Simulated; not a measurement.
# The 2H-TiCl2 monolayer between two gates

Aim: charge, voltage and capacitance of the 2H-TiCl2 monolayer in a field-effect set-up.

Calculated with an electronic-structure code; plane-wave DFT, PBE-D3(BJ), built-in PAW.

### 1. Starting point

The cell holds 3 atoms: 2 Cl and 1 Ti. Cell: a = 3.377 Å, b = 3.377 Å, c = 37.619 Å, α = 90.0°, β = 90.0°, γ = 120.0°. Vacuum lies along c.

### 2. Relaxation

The starting cell is a guess, so the in-plane lattice and the atoms are relaxed first, with the slab cut off from its images along the normal.

input.yaml

```yaml
crystal:
  lattice:
    - [3.37656, 0.0, 0.0]
    - [-1.68828, 2.9241867374, 0.0]
    - [0.0, 0.0, 37.6185624536]
  atoms:
    - { symbol: Cl, position: [0.3333333333, 0.6666666667, 0.4558919555] }
    - { symbol: Ti, position: [0.0, 0.0, 0.5] }
    - { symbol: Cl, position: [0.3333333333, 0.6666666667, 0.5441080445] }
  periodic: [true, true, false]
kpoints:
  mp_grid: { grid: [12, 12, 1] }
hamiltonian:
  xc: pbe
  dispersion: d3bj
scf:
  occupations: { method: fermi_dirac, width: 0.05 }
  convergence: { dr2_threshold: 1.0e-09 }
relax:
  f_tol: 0.004
  max_steps: 90
  cell: {}
output:
  write_potential: true
  write_density: true
  volumetric_format: npy
```

The run is started by

```bash
$ dft run input.yaml --threads 4 --pin off --max-ram 6144MiB --backend cpu --events-out ev --progress --plain --runs-dir out
```

Numbers of over 12 decimals in the logs are rounded to 6 here.

The log of the run:

```text
Warning: relax.cell: scf.convergence.dr2_threshold = 1e-9 eV is looser than the 1.69124510113e-10 eV advised for a relaxation that steers and ends on the stress (1e-10 eV for each atom of the cell: 3, times the square of relax.cell.stress_2d_tol = 0.05 N/m over 13.3 Å (the atoms' height at the walk's start and 5 Å past either face), 3.754e-2 GPa, over a crystal's default 0.05). What an SCF threshold leaves in a stress goes as its square root, and in the free energy as the threshold itself, and one threshold admits the most on a small cell: [figures from the program's tests cut] Set scf.convergence.dr2_threshold to 1.69124510113e-10 eV or tighter. [rest of the remark cut]
Engine: dft, x86_64-unknown-linux-gnu
Pseudopotentials: kind: paw
Pseudopotential: Cl, paw, valence charge 7, recommended cutoff 420 eV (normal), Cl.paw
Pseudopotential: Ti, paw, valence charge 12, recommended cutoff 420 eV (normal), Ti.paw
Functional definition: PBE
  parameter kappa = 0.804
  parameter beta = 0.066725
  exchange = pbe_x(kappa = kappa, mu = beta*pi^2/3)
  correlation = pbe_c(beta = beta)
Crystal: 3 atoms, lattice volume = 371.434 Å³
Basis set: ecut = 420 eV, 7301 PW (Γ), exchange–correlation on 48×48×512 points (8 copies of the dense FFT grid, shifted against one another)
Bands: 17, of which v1, the nominal top of the filled ones, is band 13 counted from 1 (12 counted from 0)
Symmetry: 12 space group operations
Space group: P-6m2 (ITA 187), of the structure as read, at distance tolerance 7.2e-5 Å
k-points: 19 of 144 (time reversal used)
Non-local potential: Cl, projectors of the file, l = 0: 2, l = 1: 2, l = 2: 2
Non-local potential: Ti, projectors of the file, l = 0: 3, l = 1: 2, l = 2: 3, l = 3: 1
PAW form: soft (Blöchl's): semilocal exchange-correlation on the pseudo side does not see the compensation charge
PAW one-centre angular grid: Cl, 110 points (default); XC on 64 Gauss nodes
PAW one-centre angular grid: Ti, 590 points (default); XC on 64 Gauss nodes
Initial density: superposition of atomic densities (neutral atoms: chi_scale 0, normalization atom), corrected by the library's trained network
Initial wavefunctions: pseudopotential atomic-orbital guess
Functional: x = pbe(κ = 0.804, μ = 0.219515), c = pbe(β = 0.066725)
SCF iter   1: F=—  HF=-4663.765261 eV  |F-HF|=—  |Δ(HF+E_count)|=         —  Δρ=1.76e-3  dr2=9.38e-3  ethr=1.77e-3  ⟨swp⟩=11.6  Hψ=2549  notcnv=0
preconditioner: auto → Resta (q_TF=auto, 1.751 Å⁻¹)  ε∞=1.9  [insulator: Δε(μ)=0.781 eV  Ē_g=8.479 eV  σ=0.050 eV  W_gap=1.00  n_scr=20 (ndim 8)  ℏωp=8.2 eV  f_vac=0.810  D(μ)=0.00/eV (n_scr^D=0)  ε∞_Penn≈1.9  vacuum switching on, ρ_ref=5.2e-3 e/Å³]
SCF iter   2: F=—  HF=-4663.767124 eV  |F-HF|=—  |Δ(HF+E_count)|=   1.86e-3  Δρ=9.69e-4  dr2=2.79e-3  ethr=3.61e-5  ⟨swp⟩=3.6  Hψ=946  notcnv=0
SCF iter   3: F=—  HF=-4663.768126 eV  |F-HF|=—  |Δ(HF+E_count)|=   1.00e-3  Δρ=6.08e-4  dr2=1.81e-3  ethr=1.07e-5  ⟨swp⟩=3.3  Hψ=732  notcnv=0
SCF iter   4: F=—  HF=-4663.768209 eV  |F-HF|=—  |Δ(HF+E_count)|=   8.31e-5  Δρ=1.64e-4  dr2=4.78e-5  ethr=6.96e-6  ⟨swp⟩=2.9  Hψ=502  notcnv=0
SCF iter   5: F=—  HF=-4663.768308 eV  |F-HF|=—  |Δ(HF+E_count)|=   9.85e-5  Δρ=3.17e-5  dr2=2.41e-6  ethr=1.84e-7  ⟨swp⟩=3.2  Hψ=682  notcnv=0
SCF iter   6: F=—  HF=-4663.768316 eV  |F-HF|=—  |Δ(HF+E_count)|=   7.86e-6  Δρ=8.15e-6  dr2=2.37e-7  ethr=9.27e-9  ⟨swp⟩=3.2  Hψ=636  notcnv=0
SCF iter   7: F=—  HF=-4663.768316 eV  |F-HF|=—  |Δ(HF+E_count)|=   1.99e-7  Δρ=1.45e-6  dr2=7.30e-9  ethr=9.11e-10  ⟨swp⟩=3.7  Hψ=708  notcnv=0
SCF iter   8: F=-4663.768316 eV  HF=-4663.768316 eV  |F-HF|=4.71e-9  |Δ(HF+E_count)|=   3.98e-8  Δρ=3.95e-7  dr2=3.98e-10  ethr=3.85e-12  ⟨swp⟩=11.9  Hψ=2533  notcnv=0
SCF 1 converged in 8 iterations: F = -4663.768316 eV  dr2 = 3.98e-10
  greatest PAW one-centre occupation: 0.999 electrons in one spin orbital (limit 2), on the Ti atom at site 1 (counted from 0), in its partial waves of l = 0
relax step   1: F+E_penalty+E_count = -4663.76831605 eV  Δ(F+E_penalty+E_count) = +0.000e0 eV  max|allowed force component| = 9.539e-1 eV/Å  Δτ_max = 0.0000 Å  P = -4.950 N/m  Ω = 371.434 Å³  fix = [c, alpha, beta]  reactions: c -0.000 N/m  (8 SCF iters, accepted)
Crystal: 3 atoms, lattice volume = 355.673 Å³
Basis set: ecut = 420 eV, 7061 PW (Γ), exchange–correlation on 48×48×512 points (8 copies of the dense FFT grid, shifted against one another)
Initial density: handed on by an earlier stage of this run
Initial wavefunctions: those handed on with the density
iter 1 solved again at ethr=8.65e-4 eV; its pass at ethr=3.10e-3 eV (dr2=2.25e-1 eV) is discarded
SCF iter   1: F=—  HF=-4663.994393 eV  |F-HF|=—  |Δ(HF+E_count)|=         —  Δρ=4.71e-3  dr2=2.28e-1  ethr=8.65e-4  ⟨swp⟩=2.0  Hψ=2824  notcnv=0
preconditioner: auto → Resta (q_TF=auto, 1.764 Å⁻¹)  ε∞=1.9  [insulator: Δε(μ)=1.070 eV  Ē_g=8.896 eV  σ=0.050 eV  W_gap=1.00  n_scr=20 (ndim 8)  ℏωp=8.4 eV  f_vac=0.817  D(μ)=0.00/eV (n_scr^D=0)  ε∞_Penn≈1.9  vacuum switching on, ρ_ref=5.7e-3 e/Å³]
SCF iter   2: F=—  HF=-4663.977092 eV  |F-HF|=—  |Δ(HF+E_count)|=   1.73e-2  Δρ=4.51e-3  dr2=1.24e-1  ethr=8.65e-4  ⟨swp⟩=2.9  Hψ=627  notcnv=0
SCF iter   3: F=—  HF=-4663.951866 eV  |F-HF|=—  |Δ(HF+E_count)|=   2.52e-2  Δρ=1.04e-3  dr2=2.68e-3  ethr=4.77e-4  ⟨swp⟩=3.5  Hψ=735  notcnv=0
SCF iter   4: F=—  HF=-4663.951906 eV  |F-HF|=—  |Δ(HF+E_count)|=   4.04e-5  Δρ=3.63e-4  dr2=4.34e-4  ethr=1.03e-5  ⟨swp⟩=3.1  Hψ=720  notcnv=0
SCF iter   5: F=—  HF=-4663.951870 eV  |F-HF|=—  |Δ(HF+E_count)|=   3.64e-5  Δρ=1.55e-4  dr2=8.43e-5  ethr=1.67e-6  ⟨swp⟩=2.7  Hψ=632  notcnv=0
SCF iter   6: F=—  HF=-4663.951856 eV  |F-HF|=—  |Δ(HF+E_count)|=   1.38e-5  Δρ=2.75e-5  dr2=2.52e-6  ethr=3.24e-7  ⟨swp⟩=2.5  Hψ=567  notcnv=0
SCF iter   7: F=—  HF=-4663.951863 eV  |F-HF|=—  |Δ(HF+E_count)|=   6.45e-6  Δρ=4.55e-6  dr2=4.63e-8  ethr=9.70e-9  ⟨swp⟩=3.1  Hψ=635  notcnv=0
SCF iter   8: F=—  HF=-4663.951863 eV  |F-HF|=—  |Δ(HF+E_count)|=   4.24e-8  Δρ=8.38e-7  dr2=2.22e-9  ethr=1.78e-10  ⟨swp⟩=3.5  Hψ=706  notcnv=0
SCF iter   9: F=-4663.951863 eV  HF=-4663.951863 eV  |F-HF|=1.18e-10  |Δ(HF+E_count)|=   2.87e-9  Δρ=1.59e-7  dr2=6.91e-11  ethr=3.85e-12  ⟨swp⟩=10.9  Hψ=2381  notcnv=0
SCF 2 converged in 9 iterations: F = -4663.951863 eV  dr2 = 6.91e-11
relax step   2: F+E_penalty+E_count = -4663.95186266 eV  Δ(F+E_penalty+E_count) = -1.835e-1 eV  max|allowed force component| = 1.779e-1 eV/Å  Δτ_max = 0.1082 Å  P = -1.713 N/m  Ω = 355.673 Å³  energy of the carried Pulay correction = +1.012e-4 eV  fix = [c, alpha, beta]  reactions: c -0.000 N/m  (9 SCF iters, accepted)
Crystal: 3 atoms, lattice volume = 341.629 Å³
Basis set: ecut = 420 eV, 6821 PW (Γ), exchange–correlation on 48×48×512 points (8 copies of the dense FFT grid, shifted against one another)
iter 1 solved again at ethr=3.42e-5 eV; its pass at ethr=3.10e-3 eV (dr2=8.88e-3 eV) is discarded
SCF iter   1: F=—  HF=-4663.980857 eV  |F-HF|=—  |Δ(HF+E_count)|=         —  Δρ=1.16e-3  dr2=9.35e-3  ethr=3.42e-5  ⟨swp⟩=3.1  Hψ=3072  notcnv=0
preconditioner: auto → Resta (q_TF=auto, 1.776 Å⁻¹)  ε∞=1.9  [insulator: Δε(μ)=0.957 eV  Ē_g=9.211 eV  σ=0.050 eV  W_gap=1.00  n_scr=20 (ndim 8)  ℏωp=8.5 eV  f_vac=0.814  D(μ)=0.00/eV (n_scr^D=0)  ε∞_Penn≈1.9  vacuum switching on, ρ_ref=6.2e-3 e/Å³]
SCF iter   2: F=—  HF=-4663.978642 eV  |F-HF|=—  |Δ(HF+E_count)|=   2.22e-3  Δρ=5.68e-4  dr2=9.70e-4  ethr=3.42e-5  ⟨swp⟩=2.0  Hψ=502  notcnv=0
SCF iter   3: F=—  HF=-4663.978586 eV  |F-HF|=—  |Δ(HF+E_count)|=   5.61e-5  Δρ=3.15e-4  dr2=5.34e-4  ethr=3.73e-6  ⟨swp⟩=3.8  Hψ=682  notcnv=0
SCF iter   4: F=—  HF=-4663.978518 eV  |F-HF|=—  |Δ(HF+E_count)|=   6.87e-5  Δρ=1.55e-4  dr2=9.27e-5  ethr=2.05e-6  ⟨swp⟩=2.5  Hψ=503  notcnv=0
SCF iter   5: F=—  HF=-4663.978522 eV  |F-HF|=—  |Δ(HF+E_count)|=   4.87e-6  Δρ=3.62e-5  dr2=4.75e-6  ethr=3.56e-7  ⟨swp⟩=2.7  Hψ=483  notcnv=0
SCF iter   6: F=—  HF=-4663.978514 eV  |F-HF|=—  |Δ(HF+E_count)|=   8.32e-6  Δρ=8.39e-6  dr2=1.78e-7  ethr=1.83e-8  ⟨swp⟩=3.2  Hψ=690  notcnv=0
SCF iter   7: F=—  HF=-4663.978525 eV  |F-HF|=—  |Δ(HF+E_count)|=   1.13e-5  Δρ=2.15e-6  dr2=1.02e-8  ethr=6.86e-10  ⟨swp⟩=2.9  Hψ=584  notcnv=0
SCF iter   8: F=—  HF=-4663.978525 eV  |F-HF|=—  |Δ(HF+E_count)|=  3.71e-10  Δρ=6.12e-7  dr2=1.44e-9  ethr=3.94e-11  ⟨swp⟩=2.5  Hψ=609  notcnv=0
SCF iter   9: F=-4663.978525 eV  HF=-4663.978525 eV  |F-HF|=2.46e-11  |Δ(HF+E_count)|=  2.05e-10  Δρ=4.28e-8  dr2=4.76e-12  ethr=3.85e-12  ⟨swp⟩=10.7  Hψ=2322  notcnv=0
SCF 3 converged in 9 iterations: F = -4663.978525 eV  dr2 = 4.76e-12
relax step   3: F+E_penalty+E_count = -4663.97852539 eV  Δ(F+E_penalty+E_count) = -2.666e-2 eV  max|allowed force component| = 2.783e-2 eV/Å  Δτ_max = 0.0322 Å  P = +0.055 N/m  Ω = 341.629 Å³  energy of the carried Pulay correction = +1.951e-4 eV  fix = [c, alpha, beta]  reactions: c +0.000 N/m  (9 SCF iters, accepted)
[...]
relax step   4: F+E_penalty+E_count = -4663.97859543 eV  Δ(F+E_penalty+E_count) = -7.004e-5 eV  max|allowed force component| = 5.314e-3 eV/Å  Δτ_max = 0.0030 Å  P = -0.019 N/m  Ω = 341.757 Å³  energy of the carried Pulay correction = +1.942e-4 eV  fix = [c, alpha, beta]  reactions: c -0.000 N/m  (7 SCF iters, accepted)
[...]
relax step   5: F+E_penalty+E_count = -4663.97859897 eV  Δ(F+E_penalty+E_count) = -3.539e-6 eV  max|allowed force component| = 1.716e-3 eV/Å  Δτ_max = 0.0005 Å  P = +0.007 N/m  Ω = 341.663 Å³  energy of the carried Pulay correction = +1.949e-4 eV  fix = [c, alpha, beta]  reactions: c +0.000 N/m  (6 SCF iters, accepted)
Initial wavefunctions: pseudopotential atomic-orbital guess (no wavefunctions were taken with the density)
iter 1 solved again at ethr=2.42e-7 eV; its pass at ethr=3.10e-3 eV (dr2=6.28e-5 eV) is discarded
SCF iter   1: F=—  HF=-4663.978276 eV  |F-HF|=—  |Δ(HF+E_count)|=         —  Δρ=2.61e-5  dr2=2.90e-7  ethr=2.42e-7  ⟨swp⟩=6.1  Hψ=4179  notcnv=0
preconditioner: auto → Resta (q_TF=auto, 1.776 Å⁻¹)  ε∞=1.9  [insulator: Δε(μ)=0.930 eV  Ē_g=9.198 eV  σ=0.050 eV  W_gap=1.00  n_scr=20 (ndim 8)  ℏωp=8.5 eV  f_vac=0.815  D(μ)=0.00/eV (n_scr^D=0)  ε∞_Penn≈1.9  vacuum switching on, ρ_ref=6.1e-3 e/Å³]
SCF iter   2: F=—  HF=-4663.978300 eV  |F-HF|=—  |Δ(HF+E_count)|=   2.37e-5  Δρ=1.30e-5  dr2=9.98e-8  ethr=1.11e-9  ⟨swp⟩=3.5  Hψ=771  notcnv=0
SCF iter   3: F=—  HF=-4663.978300 eV  |F-HF|=—  |Δ(HF+E_count)|=   1.26e-7  Δρ=5.14e-6  dr2=1.03e-7  ethr=3.84e-10  ⟨swp⟩=3.3  Hψ=606  notcnv=0
SCF iter   4: F=—  HF=-4663.978300 eV  |F-HF|=—  |Δ(HF+E_count)|=   1.43e-8  Δρ=1.46e-6  dr2=7.47e-9  ethr=3.84e-10  ⟨swp⟩=3.3  Hψ=635  notcnv=0
SCF iter   5: F=-4663.978300 eV  HF=-4663.978300 eV  |F-HF|=5.51e-10  |Δ(HF+E_count)|=  1.00e-10  Δρ=5.56e-7  dr2=2.93e-10  ethr=3.85e-12  ⟨swp⟩=11.4  Hψ=2955  notcnv=0
SCF 6 converged in 5 iterations: F = -4663.978300 eV  dr2 = 2.93e-10
relax step   6: F+E_penalty+E_count = -4663.97829977 eV  Δ(F+E_penalty+E_count) = +2.992e-4 eV  max|allowed force component| = 1.928e-3 eV/Å  Δτ_max = 0.0000 Å  P = +0.012 N/m  Ω = 341.663 Å³  fix = [c, alpha, beta]  reactions: c +0.000 N/m  stress off target by 1.19e-2 N/m on what of the cell is left free  SCF on the basis re-selected at this cell (its energy is not comparable with the rows above)  (5 SCF iters)
basis re-selected at this cell: Δ(F+E_penalty+E_count) = +2.992e-4 eV, ΔP = +0.005 N/m vs the last step (what re-selecting the basis moved, of the pressure what is left beyond the Pulay correction that the steps carried, after the strain that the cell walked since its last selection, with what the two solves' SCF thresholds leave and, on support functions, any second-order correction that the steps lacked; it is no m [...]
SCF converged after 5 iterations
Free energy (F): -4663.978300 eV
Harris-Foulkes:  -4663.978300 eV  (|F-HF|=5.51e-10)
Internal energy: -4663.978290 eV  (E = F + TS)
E sigma→0 (E₀):  -4663.978295 eV
Entropy (-TS):   -0.000010 eV (-0.003 meV/atom)
Fermi energy:    -3.797138 eV
--- Per-component energies (eV) ---
  E_band       = -561.825388
  E_kinetic    = 597.494581
  E_local      = -54878.905961  (includes V_loc(G=0)·N_el)
  E_nonlocal   = 65.776745
  E_hartree    = 27093.140604
  E_xc         = -312.847652
  E_vxc        = -367.667915  (∫ρ·V_xc dr)
  E_paw        = -2366.414258  (= ΣΔE_a)
  E_vpaw       = -164.804843  (= ΣTr[D̂ρ^β])
  E_aug_tail   = 0.000296  (compensation charges beyond the density's cutoff)
  E_ewald      = 25138.522930
  E_disp       = -0.745574  (pairwise vdW)
  E_smearing   = -0.000010  (= −TS)
  E_closure    = 0.000000  (closes the sum)
  Σ components = -4663.978300   (vs F -4663.978300, Δ=0.00e0)
--- Forces (eV/Å), atoms counted from 1 ---
  atom   1  Cl    -0.00000000    -0.00000000    -0.00192820
  atom   2  Ti     0.00000000     0.00000000    -0.00000000
  atom   3  Cl    -0.00000000    -0.00000000     0.00192820
  max |Σ_I F_I| component: 1.52e-17 eV/Å
--- 2D stress c σ (N/m, compression-positive) ---
        0.011894       0.000000      -0.000000
        0.000000       0.011894       0.000000
       -0.000000       0.000000       0.000000
  P = ½ c Tr σ = 0.0119 N/m
--- Band table (eV; the first three rows and the last of 19) ---
  k-point 0: bands = [... 9 lower, -8.2632, -7.8812, -7.8812, -4.4672, -3.1750, -3.1750, -2.8806, -2.8806]
  k-point 1: bands = [... 9 lower, -8.2716, -8.0992, -7.9782, -4.4880, -3.2240, -3.1519, -2.8899, -2.7915]
  k-point 2: bands = [... 9 lower, -8.5741, -8.2995, -8.2226, -4.6046, -3.2404, -3.0645, -2.8342, -2.5769]
  k-point 18: bands = [... 9 lower, -10.1570, -9.9282, -8.8467, -4.2076, -2.9163, -2.3919, -2.0772, -1.6335]
  the weakly bound empty levels are not read free of the cell's end (no_gap_told)
--- Relaxed structure (5 steps of the walk, 5 accepted, 1 SCFs on fresh bases) ---
  F+E_penalty+E_count = -4663.97829977 eV   max|allowed force component| = 1.928e-3 eV/Å   (the final SCF, on the basis selected at the relaxed cell)
  cell:  # Å, volume = 341.6632 Å³
    - [3.238416, -7.668519911227427e-18, 0]
    - [-1.619208, 2.804551, 0]
    - [0, 0, 37.6185624536]
  atoms:
    - { symbol: Cl, position: [0.333333, 0.666667, 0.457846] }
    - { symbol: Ti, position: [0, -2.878355989888597e-17, 0.500000] }
    - { symbol: Cl, position: [0.333333, 0.666667, 0.542154] }
```

The job ended after 14 s (4 threads of AMD EPYC 7R13 (Zen 3), shared host; peak memory 0.69 GiB; 52 s of CPU time).

Relaxation path:

```
step  energy less that of the first step (eV)  largest force component (eV/Å)  volume (Å³)
   1                                   0.0000                          0.9539       371.43
   2                                  -0.1835                          0.1779       355.67
   3                                  -0.2102                          0.0278       341.63
   4                                  -0.2103                          0.0053       341.76
   5                                  -0.2103                          0.0017       341.66
  6*                                  -0.2100                          0.0019       341.66
```

Relaxation steps marked * repeat the geometry before them on a plane-wave basis chosen anew for their cell, so energy and pressure can jump there.

The run keeps the 12 symmetry operations that it works with, so distortions that break them were not tested.

```
cell as run  before  after  change
      a (Å)   3.377  3.238  -4.1 %
      b (Å)   3.377  3.238  -4.1 %
```

The atoms that moved most (Å, along periodic axes as changes of fractional coordinates times the final cell, across vacuum about the mean position):

```
atom     dx     dy      dz  length
 Cl3  0.000  0.000  -0.074   0.074
 Cl1  0.000  0.000   0.074   0.074
```

Final coordinates:

```xyz
3
Lattice="3.2384 0.0000 0.0000 -1.6192 2.8046 0.0000 0.0000 0.0000 37.6186" Properties=species:S:1:pos:R:3
Cl    0.0000    1.8697   17.2235
Ti    0.0000    0.0000   18.8093
Cl    0.0000    1.8697   20.3950
```

The lattice constant a goes from 3.377 to 3.238 Å.

(Part 1 of 4 ends here.)

[Logs are printed without paths, hosts, clocks, repeated set-up lines and the standing remarks that a program may print on its own settings, such as how far it seeks lower states.]

[Hosts, paths, dates, database ids (printed as entryN), source tags and the programs' standing remarks are cut or masked in the printed files.]

[Maps of the electrostatic potential energy from the program leave out the sawtooth potential of an applied field or a dipole correction, so their vacuum need not be flat; planar profiles and work functions include it.]
